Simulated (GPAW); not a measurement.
## GaP (honeycomb monolayer): G0W0 on several meshes in GPAW

Aim: the GW shift of GaP (honeycomb monolayer) against the k mesh.

Main program and level: GPAW 26.7.0; LDA and many-body steps on it, plane waves.

This is a report of a sequence of runs, with most program output left out.

### Step 1. Set-up

The cell holds 2 atoms: 1 Ga and 1 P. Its edges and angles: a = 3.850 Å, b = 3.850 Å, c = 11.400 Å, α = 90.0°, β = 90.0°, γ = 120.0°. Vacuum lies along c.

Coordinates:

```xyz
2
Lattice="3.8499 0.0000 0.0000 -1.9250 3.3341 0.0000 0.0000 0.0000 11.4000" Properties=species:S:1:pos:R:3
Ga    0.0000    2.2228    5.4830
P     1.9250    1.1114    5.9170
```

The structure was relaxed with LDA. The runs that relaxed it are not among those shown.

### Step 2. Empty states on the mesh, 9×9×1 mesh, 342 bands

This step: GPAW 26.7.0; DFT, LDA, plane waves, PAW.

The sums over transitions need many empty states on a uniform mesh; this step solves for them.

run.py

```python
import json
import numpy as np
from gpaw.mpi import world
from gpaw import GPAW

calc = GPAW('gs.gpw').fixed_density(kpts={'size': (9, 9, 1), 'gamma': True},
    parallel={'domain': 1, 'band': 1},
    txt='nscf.txt')
calc.diagonalize_full_hamiltonian(nbands=342)
calc.write('full.gpw', mode='all')
res = {}
kpts = calc.get_ibz_k_points()
res['kpts'] = kpts
res['eigenvalues'] = [calc.get_eigenvalues(kpt=k) for k in range(len(kpts))]
res['n_electrons'] = calc.get_number_of_electrons()

if world.rank == 0:
    with open('result.json', 'w') as f:
        json.dump(res, f, default=lambda x: x.tolist())
```

The run is started by

```console
> mpirun -n 4 gpaw python run.py
```

Elapsed: 77 s, on 4 MPI ranks of Arm Neoverse V2, shared host; peak memory 3.9 GiB; 5.1 min of CPU time.

This step gave:

```yaml
gap: 1.854 eV
k_of_the_valence_top: 0.3333, 0.3333, 0
k_of_the_conduction_bottom: 0, 0, 0
least_direct_gap: 2.093 eV
k_points_computed: 12
lowest_point_of_the_top_converged_band_above_the_valence_top: 100.3010 eV
```

On this mesh the gap is 1.854 eV.

### Step 3. 9×9×1

Now the one-shot GW correction: screening in the RPA, then the self-energy of the levels asked for.

This step: G0W0 on LDA, plane waves, PAW.

run.py

```python
import json
import numpy as np
from gpaw.mpi import world
from gpaw.response.g0w0 import G0W0

gw = G0W0('full.gpw',
    filename='gw',
    kpts=[0, 6],
    bands=(2, 6),
    ecut=60,
    nbands=154,
    truncation='2D',
    integrate_gamma='sphere',
    q0_correction=True,
    frequencies={'type': 'nonlinear', 'domega0': 0.15, 'omega2': 15.0},
    eta=0.1,
    nblocksmax=True)
gw.calculate()
res = {mode: {k: v for k, v in r.items() if k != 'sigma_eskwn'}
       for mode, r in gw.all_results.items()}

if world.rank == 0:
    with open('result.json', 'w') as f:
        json.dump(res, f, default=lambda x: x.tolist())
```

The run is started by

```console
> mpirun -n 4 gpaw python run.py
```

Wall time 82 s (4 MPI ranks); peak memory 1.4 GiB; 5.4 min of CPU time.

This step gave:

```yaml
g0w0_gap_on_the_points_computed: 3.592 eV
least_direct_g0w0_gap_on_the_computed_points: 3.592 eV
z_at_the_valence_top: 0.7121
z_at_the_conduction_bottom: 0.7378
starting_gap_on_the_mesh: 1.854 eV
k_of_the_valence_top: 0.3333, 0.3333, 0
k_of_the_conduction_bottom: 0.3333, 0.3333, 0
```

The gap on the mesh goes from 1.85 eV to 3.59 eV, a correction of +1.74 eV.

### Step 4. Empty states on the mesh, 6×6×1 mesh, 164 bands

This step: DFT, LDA, plane waves, PAW.

run.py

```python
import json
import numpy as np
from gpaw.mpi import world
from gpaw import GPAW

calc = GPAW('gs.gpw').fixed_density(kpts={'size': (6, 6, 1), 'gamma': True},
    nbands=191,
    convergence={'bands': 164},
    txt='nscf.txt')
calc.write('full.gpw', mode='all')
res = {}
kpts = calc.get_ibz_k_points()
res['kpts'] = kpts
res['eigenvalues'] = [calc.get_eigenvalues(kpt=k) for k in range(len(kpts))]
res['n_electrons'] = calc.get_number_of_electrons()

if world.rank == 0:
    with open('result.json', 'w') as f:
        json.dump(res, f, default=lambda x: x.tolist())
```

The run is started by

```console
> mpirun -n 4 gpaw python run.py
```

Elapsed: 30 s, on 4 MPI ranks; peak memory 0.88 GiB.

This step gave:

```yaml
gap: 1.854 eV
k_of_the_valence_top: 0.3333, 0.3333, 0
k_of_the_conduction_bottom: 0, 0, 0
least_direct_gap: 2.093 eV
k_points_computed: 7
lowest_point_of_the_top_converged_band_above_the_valence_top: 60.0149 eV
```

On this mesh the gap is 1.854 eV.

### Step 5. 6×6×1

This step: G0W0 on LDA, plane waves, PAW.

run.py

```python
import json
import numpy as np
from gpaw.mpi import world
from gpaw.response.g0w0 import G0W0

gw = G0W0('full.gpw',
    filename='gw',
    kpts=[0, 4],
    bands=(2, 6),
    ecut=60,
    nbands=154,
    truncation='2D',
    integrate_gamma='sphere',
    q0_correction=True,
    frequencies={'type': 'nonlinear', 'domega0': 0.15, 'omega2': 15.0},
    eta=0.1,
    nblocksmax=True)
gw.calculate()
res = {mode: {k: v for k, v in r.items() if k != 'sigma_eskwn'}
       for mode, r in gw.all_results.items()}

if world.rank == 0:
    with open('result.json', 'w') as f:
        json.dump(res, f, default=lambda x: x.tolist())
```

The run is started by

```console
> mpirun -n 4 gpaw python run.py
```

Run time: 28 s. Hardware: 4 MPI ranks; peak memory 1.4 GiB; 1.9 min of CPU time.

Numbers from this step:

```yaml
g0w0_gap_on_the_points_computed: 3.633 eV
least_direct_g0w0_gap_on_the_computed_points: 3.633 eV
z_at_the_valence_top: 0.7193
z_at_the_conduction_bottom: 0.7389
starting_gap_on_the_mesh: 1.854 eV
k_of_the_valence_top: 0.3333, 0.3333, 0
k_of_the_conduction_bottom: 0.3333, 0.3333, 0
```

Against G0W0 in GPAW (9×9×1 mesh, 154 bands, screening to 60 eV, full frequency, Hilbert transform), the gap moves by +0.040 eV.

### Step 6. Side by side

Times are wall times on 4 MPI ranks of Arm Neoverse V2, shared host, good to a factor of about two.

```
  run   mesh  bands  screening cutoff (eV)  DFT gap (eV)  gap on the mesh (eV)  direct (eV)  time
9×9×1  9×9×1    154                     60         1.854                 3.592        3.592  82 s
6×6×1  6×6×1    154                     60         1.854                 3.633        3.633  28 s
```

### Step 7. Summary of results

```
9×9×1        : 3.592 eV
6×6×1        : 3.633 eV
known limits : not at the basis limit; no spin-orbit coupling
```

**Reading.** 6×6×1: +0.040 eV against 9×9×1. Bands and cutoff are finite, so the gap is not at the basis limit. The miss can reach some tenths of an eV and take either sign; the mesh is an error of its own. These stock PAW sets were not made for GW; the filled d or f shell of Ga lies in the frozen core, which bears on start and correction. In the G0W0 runs levels were corrected at 2 k points alone, so a gap called «on the mesh» is the least over those, and an edge elsewhere would be missed. The many-body steps are scalar-relativistic: spin-orbit coupling is not in them.

[Paths, hosts, dates, memory and timing lines, banners, echoed tables and standing remarks are left out of the program output.]

[Logs are printed without paths, hosts, clocks, repeated set-up lines and the standing remarks that a program may print on its own settings, such as how far it seeks lower states.]

[Runs of the session that timed out or met a known fault of the program may be left out.]

[Hosts, paths, dates, database ids (printed as entryN), source tags and the programs' standing remarks are cut or masked in the printed files.]
